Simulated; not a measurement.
**A low-energy model for RbFeCl3 (cubic perovskite) (Pm-3m): bands, U and J**

How strongly is the local Coulomb interaction screened in RbFeCl3 (cubic perovskite) (Pm-3m)?

Program: an electronic-structure code. Level of theory: non-magnetic LDA, then constrained RPA, plane waves, PAW. Results are calculated unless marked as measured.

This is a report of a sequence of runs, with most program output left out.

The structure was built from a prototype and need not be the compound's stable phase.

### Step 1. The starting structure

Symmetry: Pm-3m, No. 221, cubic system. The conventional cell has a = 4.608 Å, b = 4.608 Å, c = 4.608 Å, α = 90.00°, β = 90.00°, γ = 90.00°. Rb has 12 Cl at 3.26 Å nearest. Nearest to Fe lie 6 Cl at 2.30 Å. Nearest to Cl lie 2 Fe at 2.30 Å and 4 Rb at 3.26 Å. Farther neighbours and most contacts between anions are not listed.

The structure was relaxed with LDA. The structure type comes from a generator and need not be one that this composition takes. The structure was generated from a model, not taken from a measurement. The runs that relaxed it are not among those shown. The program's search for lower electronic states was switched off, so nothing shows that the state found is the lowest. The default PAW set here is soft_2. Its files were made with PBE.

### Step 2. LDA bands and orbital weights

This step: DFT, LDA, plane waves, PAW.

input.yaml

```yaml
crystal:
  lattice:
    - [0.0, -4.60782608, 0.0]
    - [0.0, 0.0, 4.60782608]
    - [-4.60782608, 0.0, 0.0]
  atoms:
    - { symbol: Rb, position: [0.0, 0.0, 0.0] }
    - { symbol: Fe, position: [0.5, 0.5, 0.5] }
    - { symbol: Cl, position: [0.5, 0.5, 0.0] }
    - { symbol: Cl, position: [0.5, 0.0, 0.5] }
    - { symbol: Cl, position: [0.0, 0.5, 0.5] }
kpoints:
  mp_grid: { grid: [6, 6, 6] }
  band_path:
    path:
      - [[0.0, 0.0, 0.0], [0.0, 0.5, 0.0], [0.5, 0.5, 0.0], [0.0, 0.0, 0.0], [0.5, 0.5, 0.5], [0.0, 0.5, 0.0]]
      - [[0.5, 0.5, 0.5], [0.5, 0.5, 0.0]]
    npoints: 10
hamiltonian:
  xc: lda
scf:
  occupations: { method: gaussian, width: 0.08 }
  n_extra_bands: 19
  max_iter: 150
  lower_state_search: "off"
output:
  eigenvalues: true
  forces: true
  stress: true
  fatbands: true
  write_density: true
  write_potential: true
  elf: true
  volumetric_format: npy
```

Started as:

```sh
dft run input.yaml --threads 4 --pin off --max-ram 9216MiB --backend cpu --events-out ev --progress --plain --runs-dir out
```

It took 7.8 s on 4 threads of Intel Xeon Platinum 8259CL at 2.50GHz (Skylake/Cascade Lake), shared host; peak memory 0.52 GiB; 18 s of CPU time.

Numbers from this step:

* pressure: -0.01960 GPa

The electronic bands at the labelled points (eV, zero at the Fermi level):

| point | band 20 | band 21 | band 22 | band 23 | band 24 | band 25 | band 26 | band 27 |
| --- | --- | --- | --- | --- | --- | --- | --- | --- |
| Γ | -2.33 | -1.09 | -1.09 | -1.09 | -0.59 | -0.59 | 3.38 | 4.34 |
| halfway | -2.60 | -1.07 | -0.58 | -0.48 | -0.48 | 0.10 | 4.41 | 5.09 |
| X | -2.76 | -1.06 | -0.58 | -0.05 | -0.05 | 0.43 | 6.09 | 6.47 |
| halfway | -2.49 | -0.48 | -0.27 | -0.06 | -0.04 | 1.38 | 6.70 | 6.75 |
| M | -1.95 | -0.21 | -0.07 | -0.07 | 0.07 | 2.42 | 7.17 | 7.22 |
| halfway | -2.59 | -0.49 | -0.47 | -0.36 | -0.28 | 0.83 | 5.04 | 5.73 |
| Γ | -2.33 | -1.09 | -1.09 | -1.09 | -0.59 | -0.59 | 3.38 | 4.34 |
| halfway | -2.52 | -0.36 | -0.28 | -0.28 | 0.81 | 0.81 | 5.40 | 6.02 |
| R | -1.90 | 0.16 | 0.16 | 0.16 | 2.43 | 2.43 | 5.17 | 5.30 |
| halfway | -2.39 | -0.28 | -0.03 | 0.01 | 0.75 | 1.57 | 6.22 | 6.58 |
| X | -2.76 | -1.06 | -0.58 | -0.05 | -0.05 | 0.43 | 6.09 | 6.47 |
| jump to R | -1.90 | 0.16 | 0.16 | 0.16 | 2.43 | 2.43 | 5.17 | 5.30 |
| halfway | -1.93 | 0.02 | 0.02 | 0.12 | 1.03 | 2.43 | 6.04 | 6.23 |
| M | -1.95 | -0.21 | -0.07 | -0.07 | 0.07 | 2.42 | 7.17 | 7.22 |

Of the projections kept (Fe 3d, Cl 3p), the largest for each band there; the rest of the weight can lie on other orbitals:

| point | band 20 | band 21 | band 22 | band 23 | band 24 | band 25 | band 26 | band 27 |
| --- | --- | --- | --- | --- | --- | --- | --- | --- |
| Γ | Cl 3p 0.98 | Fe 3d 0.96 | Fe 3d 0.96 | Fe 3d 0.96 | Fe 3d 0.93 | Fe 3d 0.93 | - | Fe 3d 0.01 |
| X | Cl 3p 0.99 | Fe 3d 0.96 | Fe 3d 0.93 | Fe 3d 0.81 | Fe 3d 0.81 | Fe 3d 0.69 | Cl 3p 0.07 | Fe 3d 0.01 |
| M | Cl 3p 1.00 | Fe 3d 0.84 | Fe 3d 0.83 | Fe 3d 0.83 | Fe 3d 0.88 | Fe 3d 0.59 | - | - |
| Γ | Cl 3p 0.98 | Fe 3d 0.96 | Fe 3d 0.96 | Fe 3d 0.96 | Fe 3d 0.93 | Fe 3d 0.93 | - | Fe 3d 0.01 |
| R | Cl 3p 1.00 | Fe 3d 0.85 | Fe 3d 0.85 | Fe 3d 0.85 | Fe 3d 0.58 | Fe 3d 0.58 | - | - |
| X | Cl 3p 0.99 | Fe 3d 0.96 | Fe 3d 0.93 | Fe 3d 0.81 | Fe 3d 0.81 | Fe 3d 0.69 | Cl 3p 0.07 | Fe 3d 0.01 |

Electrostatic potential energy in the ac plane at fractional y = 0.500, with atoms of Fe and Cl within 0.2 Å of it. With pseudopotentials it is smooth inside the atoms' cores, unlike the true potential.

Ten even steps from '_' (-49 eV) to '@' (12 eV), each cell a mean:
```
@@@@@@@@%%==____..**@@@@@@@@
@@@@@@@@@@##==--++%%@@@@@@@@
@@@@@@@@@@@@%%##%%@@@@@@@@@@
%%%%@@@@@@%%####%%@@@@@@@@%%
--++%%@@%%**----==##@@%%##==
__..++%%##--____..++%%##==__
__..++%%##::______==%%##--__
..--##%%%%++::..--**%%%%++::
**##@@@@@@%%**++##%%@@@@%%##
@@@@@@@@@@@@%%%%%%@@@@@@@@@@
@@@@@@@@@@%%****##%%@@@@@@@@
@@@@@@@@%%++::..--##@@@@@@@@
@@@@@@@@##--____..++@@@@@@@@
```
Columns run along a (4.6 Å; values clipped at the 3rd and 97th percentile), rows up along c (4.6 Å). Atoms in or near the plane, at fractional coordinates: Fe at (0.50, 0.50), Cl at (0.50, 0.00), Cl at (0.00, 0.50).

Valence density in the ac plane at fractional y = 0.500, with atoms of Fe and Cl within 0.2 Å of it. It is the smooth field of the valence electrons, not physical close to the nuclei.

Values in e/Å³, 13 rows by 14 columns, each cell a mean:
```
 0  0  0  0  1  1  1  1  2  1  0  0  0  0
 0  0  0  0  0  1  1  1  1  1  0  0  0  0
 0  0  0  0  0  0  1  1  1  0  0  0  0  0
 1  0  0  0  0  0  1  1  0  0  0  0  0  1
 2  1  1  0  0  1  3  4  2  1  0  0  1  1
 1  2  1  1  1  4 14 20  9  2  0  1  1  1
 0  1  1  1  1  5 19 29 12  2  0  1  2  1
 2  2  1  0  0  2  7  9  5  1  0  1  1  2
 1  1  0  0  0  0  1  1  1  0  0  0  1  1
 0  0  0  0  0  0  0  1  0  0  0  0  0  0
 0  0  0  0  0  1  1  1  1  0  0  0  0  0
 0  0  0  0  1  1  2  1  2  1  0  0  0  0
 0  0  0  0  1  2  1  0  2  1  0  0  0  0
```
Columns run along a (4.6 Å), rows up along c (4.6 Å). Atoms in or near the plane, at fractional coordinates: Fe at (0.50, 0.50), Cl at (0.50, 0.00), Cl at (0.00, 0.50).

### Step 3. Constrained RPA: Fe d, bands v3 to c2, 4×4×4 mesh, medium accuracy

Constrained RPA screens the interaction with every transition except those inside the target bands, which a later many-body model would treat itself.

This step: constrained RPA on LDA, plane waves, PAW.

input.yaml, the sections that differ from step 2:

```yaml
kpoints:
  mp_grid: { grid: [6, 6, 6] }
output:
  crpa:
    kmesh: [4, 4, 4]
    target_bands: [v3, c2]
    projections: [{ species: Fe, l: d, shell: 3 }]
  local_orbitals:
    kmesh: [8, 8, 8]
    orbitals: [{ species: Fe, l: d, shell: 3 }]
    window: { bands: [v3, c2] }
    seedname: lo
# crystal, hamiltonian, scf: as in step 2
```

Run time: 2.1 min. Hardware: 4 threads; peak memory 0.82 GiB; 7.7 min of CPU time.

This step gave:

```yaml
u: 4.158 eV
u_prime_inter_orbital: 3.215 eV
j: 0.4632 eV
bare_v: 18.18 eV
bare_j: 0.5901 eV
stated_bound_on_u: 0.004242 eV
u_over_bare_v: 0.2287
electrons_in_the_window: 6.000
head_of_the_constrained_inverse_dielectric_matrix: 0.2695
least_eigenvalue_of_the_projection_s_overlap: 0.5843
target_functions: 5
bands_in_the_sums: 50
r_m_s_miss_of_the_model_bands: 7.35e-4 eV
width_of_the_target_bands: 3.526 eV
weight_of_the_projected_orbitals_in_the_window: 0.8122
```

On the Fe d shell, screening brings the on-site interaction from 18.2 eV down to U = 4.16 eV.

Kanamori averages over each shell's functions. Crpa shells, by row:

| site | element | shell | orbitals | U (eV) | U' (eV) | J (eV) | bare V (eV) | bare V' (eV) | bare J (eV) | bound on U (eV) |
| --- | --- | --- | --- | --- | --- | --- | --- | --- | --- | --- |
| 2 | Fe | 3D | 5 | 4.158 | 3.215 | 0.4632 | 18.18 | 16.94 | 0.5901 | 0.004242 |

Density-density elements U_iijj, eV. U matrix, by row:

| orbital | Fe2 dz2 | Fe2 dxz | Fe2 dyz | Fe2 dx2-y2 | Fe2 dxy |
| --- | --- | --- | --- | --- | --- |
| Fe2 dz2 | 3.901 | 3.358 | 3.358 | 2.861 | 2.997 |
| Fe2 dxz | 3.358 | 4.329 | 3.287 | 3.117 | 3.287 |
| Fe2 dyz | 3.358 | 3.287 | 4.329 | 3.117 | 3.287 |
| Fe2 dx2-y2 | 2.861 | 3.117 | 3.117 | 3.901 | 3.478 |
| Fe2 dxy | 2.997 | 3.287 | 3.287 | 3.478 | 4.329 |

Exchange elements U_ijji, eV. J matrix, by row:

| orbital | Fe2 dz2 | Fe2 dxz | Fe2 dyz | Fe2 dx2-y2 | Fe2 dxy |
| --- | --- | --- | --- | --- | --- |
| Fe2 dz2 | - | 0.368 | 0.368 | 0.52 | 0.542 |
| Fe2 dxz | 0.368 | - | 0.519 | 0.484 | 0.519 |
| Fe2 dyz | 0.368 | 0.519 | - | 0.484 | 0.519 |
| Fe2 dx2-y2 | 0.52 | 0.484 | 0.484 | - | 0.309 |
| Fe2 dxy | 0.542 | 0.519 | 0.519 | 0.309 | - |

Projected local orbitals of the target window. Electronic bands along the path, in eV, zero at the Fermi level; # counts the bands kept:

| point | #1 | #2 | #3 | #4 | #5 |
| --- | --- | --- | --- | --- | --- |
| Γ | -1.09 | -1.09 | -1.09 | -0.59 | -0.59 |
| halfway | -1.07 | -0.58 | -0.48 | -0.48 | 0.10 |
| X | -1.06 | -0.58 | -0.05 | -0.05 | 0.43 |
| halfway | -0.48 | -0.27 | -0.06 | -0.04 | 1.38 |
| M | -0.21 | -0.07 | -0.07 | 0.07 | 2.42 |
| halfway | -0.49 | -0.47 | -0.36 | -0.28 | 0.83 |
| Γ | -1.09 | -1.09 | -1.09 | -0.59 | -0.59 |
| halfway | -0.36 | -0.28 | -0.28 | 0.81 | 0.81 |
| R | 0.16 | 0.16 | 0.16 | 2.43 | 2.43 |
| halfway | -0.28 | -0.03 | 0.01 | 0.75 | 1.57 |
| X | -1.06 | -0.58 | -0.05 | -0.05 | 0.43 |
| jump to R | 0.16 | 0.16 | 0.16 | 2.43 | 2.43 |
| halfway | 0.02 | 0.02 | 0.12 | 1.03 | 2.43 |
| M | -0.21 | -0.07 | -0.07 | 0.07 | 2.42 |

The same for Kohn-Sham, solved directly:

| point | #1 | #2 | #3 | #4 | #5 |
| --- | --- | --- | --- | --- | --- |
| Γ | -1.09 | -1.09 | -1.09 | -0.59 | -0.59 |
| X | -1.06 | -0.58 | -0.05 | -0.05 | 0.43 |
| M | -0.21 | -0.07 | -0.07 | 0.07 | 2.42 |
| Γ | -1.09 | -1.09 | -1.09 | -0.59 | -0.59 |
| R | 0.16 | 0.16 | 0.16 | 2.43 | 2.43 |
| X | -1.06 | -0.58 | -0.05 | -0.05 | 0.43 |
| R | 0.16 | 0.16 | 0.16 | 2.43 | 2.43 |
| M | -0.21 | -0.07 | -0.07 | 0.07 | 2.42 |

Onsite levels, by row:

| orbital | level less Fermi level (eV) |
| --- | --- |
| Fe2 dz2 | 0.6879 |
| Fe2 dxz | -0.2659 |
| Fe2 dyz | -0.2659 |
| Fe2 dx2-y2 | 0.6879 |
| Fe2 dxy | -0.2659 |

Largest distinct elements between sites. Hoppings, by row:

| from | to | cell | distance (Å) | t (eV) |
| --- | --- | --- | --- | --- |
| Fe2 dz2 | Fe2 dz2 | 0 1 0 | 4.608 | -0.4746 |
| Fe2 dx2-y2 | Fe2 dx2-y2 | 1 0 0 | 4.608 | -0.3579 |
| Fe2 dx2-y2 | Fe2 dz2 | 1 0 0 | 4.608 | -0.2021 |
| Fe2 dxy | Fe2 dxy | 1 0 0 | 4.608 | -0.1323 |
| Fe2 dz2 | Fe2 dz2 | 0 0 -1 | 4.608 | -0.1245 |
| Fe2 dx2-y2 | Fe2 dx2-y2 | -1 0 1 | 6.516 | 0.0778 |
| Fe2 dz2 | Fe2 dz2 | -1 1 0 | 6.516 | 0.0515 |
| Fe2 dxz | Fe2 dxz | 0 1 1 | 6.516 | -0.0508 |
| Fe2 dx2-y2 | Fe2 dz2 | 1 -1 0 | 6.516 | 0.0455 |
| Fe2 dz2 | Fe2 dz2 | 0 -2 0 | 9.216 | -0.0304 |
| Fe2 dz2 | Fe2 dz2 | 1 0 -1 | 6.516 | -0.0273 |
| Fe2 dxy | Fe2 dz2 | 1 0 1 | 6.516 | -0.0246 |

### Step 4. Constrained RPA: Fe d + anion p, bands v12 to c2, 4×4×4 mesh, medium accuracy

input.yaml, the sections that differ from step 3:

```yaml
output:
  crpa:
    kmesh: [4, 4, 4]
    target_bands: [v12, c2]
    projections: [{ species: Fe, l: d, shell: 3 }, { species: Cl, l: p, shell: 3 }]
  local_orbitals:
    kmesh: [8, 8, 8]
    orbitals: [{ species: Fe, l: d, shell: 3 }, { species: Cl, l: p, shell: 3 }]
    window: { bands: [v12, c2] }
    seedname: lo
# crystal, kpoints, hamiltonian, scf: as in step 3
```

Wall time 6.6 min (4 threads); peak memory 1 GiB.

Numbers from this step:

| Item | Value |
| --- | --- |
| U | 7.392 eV |
| U prime (inter-orbital) | 6.152 eV |
| J | 0.6198 eV |
| bare V | 22.20 eV |
| bare J | 0.7567 eV |
| stated bound on U | 0.01318 eV |
| U over bare V | 0.3330 |
| electrons in the window | 24.00 |
| head of the constrained inverse dielectric matrix | 0.3387 |
| least eigenvalue of the projection's overlap | 0.7092 |
| target functions | 14 |
| bands in the sums | 50 |
| r.m.s. miss of the model bands | 1.19e-4 eV |
| width of the target bands | 10.23 eV |
| weight of the projected orbitals in the window | 0.9555 |

On the Fe d shell, screening brings the on-site interaction from 22.2 eV down to U = 7.39 eV.

Kanamori averages over each shell's functions. Crpa shells, by row:

| site | element | shell | orbitals | U (eV) | U' (eV) | J (eV) | bare V (eV) | bare V' (eV) | bare J (eV) | bound on U (eV) |
| --- | --- | --- | --- | --- | --- | --- | --- | --- | --- | --- |
| 2 | Fe | 3D | 5 | 7.392 | 6.152 | 0.6198 | 22.2 | 20.67 | 0.7567 | 0.01318 |
| 3 | Cl | 3P | 3 | 5.748 | 4.736 | 0.4902 | 13.57 | 12.09 | 0.7188 | 0.005507 |
| 4 | Cl | 3P | 3 | 5.748 | 4.736 | 0.4902 | 13.57 | 12.09 | 0.7188 | 0.005507 |
| 5 | Cl | 3P | 3 | 5.748 | 4.736 | 0.4902 | 13.57 | 12.09 | 0.7188 | 0.005507 |

Density-density elements U_iijj, eV. U matrix, by row:

| orbital | Fe2 dz2 | Fe2 dxz | Fe2 dyz | Fe2 dx2-y2 | Fe2 dxy | Cl3 pz | Cl3 px | Cl3 py | Cl4 pz | Cl4 px | Cl4 py | Cl5 pz | Cl5 px | Cl5 py |
| --- | --- | --- | --- | --- | --- | --- | --- | --- | --- | --- | --- | --- | --- | --- |
| Fe2 dz2 | 7.668 | 6.431 | 6.431 | 6.101 | 5.935 | 2.073 | 2.362 | 2.063 | 2.592 | 2.212 | 2.212 | 2.073 | 2.063 | 2.362 |
| Fe2 dxz | 6.431 | 7.209 | 5.941 | 6.1 | 5.941 | 2.173 | 2.493 | 2.141 | 2.493 | 2.173 | 2.141 | 2.017 | 2.017 | 2.278 |
| Fe2 dyz | 6.431 | 5.941 | 7.209 | 6.1 | 5.941 | 2.017 | 2.278 | 2.017 | 2.493 | 2.141 | 2.173 | 2.173 | 2.141 | 2.493 |
| Fe2 dx2-y2 | 6.101 | 6.1 | 6.1 | 7.668 | 6.597 | 2.159 | 2.515 | 2.169 | 2.286 | 2.02 | 2.02 | 2.159 | 2.169 | 2.515 |
| Fe2 dxy | 5.935 | 5.941 | 5.941 | 6.597 | 7.209 | 2.141 | 2.493 | 2.173 | 2.278 | 2.017 | 2.017 | 2.141 | 2.173 | 2.493 |
| Cl3 pz | 2.073 | 2.173 | 2.017 | 2.159 | 2.141 | 5.807 | 4.705 | 4.8 | 1.578 | 1.601 | 1.511 | 1.453 | 1.511 | 1.514 |
| Cl3 px | 2.362 | 2.493 | 2.278 | 2.515 | 2.493 | 4.705 | 5.63 | 4.705 | 1.608 | 1.578 | 1.514 | 1.514 | 1.578 | 1.608 |
| Cl3 py | 2.063 | 2.141 | 2.017 | 2.169 | 2.173 | 4.8 | 4.705 | 5.807 | 1.514 | 1.511 | 1.453 | 1.511 | 1.601 | 1.578 |
| Cl4 pz | 2.592 | 2.493 | 2.493 | 2.286 | 2.278 | 1.578 | 1.608 | 1.514 | 5.63 | 4.705 | 4.705 | 1.578 | 1.514 | 1.608 |
| Cl4 px | 2.212 | 2.173 | 2.141 | 2.02 | 2.017 | 1.601 | 1.578 | 1.511 | 4.705 | 5.807 | 4.8 | 1.511 | 1.453 | 1.514 |
| Cl4 py | 2.212 | 2.141 | 2.173 | 2.02 | 2.017 | 1.511 | 1.514 | 1.453 | 4.705 | 4.8 | 5.807 | 1.601 | 1.511 | 1.578 |
| Cl5 pz | 2.073 | 2.017 | 2.173 | 2.159 | 2.141 | 1.453 | 1.514 | 1.511 | 1.578 | 1.511 | 1.601 | 5.807 | 4.8 | 4.705 |
| Cl5 px | 2.063 | 2.017 | 2.141 | 2.169 | 2.173 | 1.511 | 1.578 | 1.601 | 1.514 | 1.453 | 1.511 | 4.8 | 5.807 | 4.705 |
| Cl5 py | 2.362 | 2.278 | 2.493 | 2.515 | 2.493 | 1.514 | 1.608 | 1.578 | 1.608 | 1.514 | 1.578 | 4.705 | 4.705 | 5.63 |

(Part 1 of 2 ends here.)

[Paths, hosts, dates, memory and timing lines, banners, echoed tables and standing remarks are left out of the program output.]

[Logs are printed without paths, hosts, clocks, repeated set-up lines and the standing remarks that a program may print on its own settings, such as how far it seeks lower states.]

[Runs of the session that timed out or met a known fault of the program may be left out.]

[Hosts, paths, dates, database ids (printed as entryN), source tags and the programs' standing remarks are cut or masked in the printed files.]
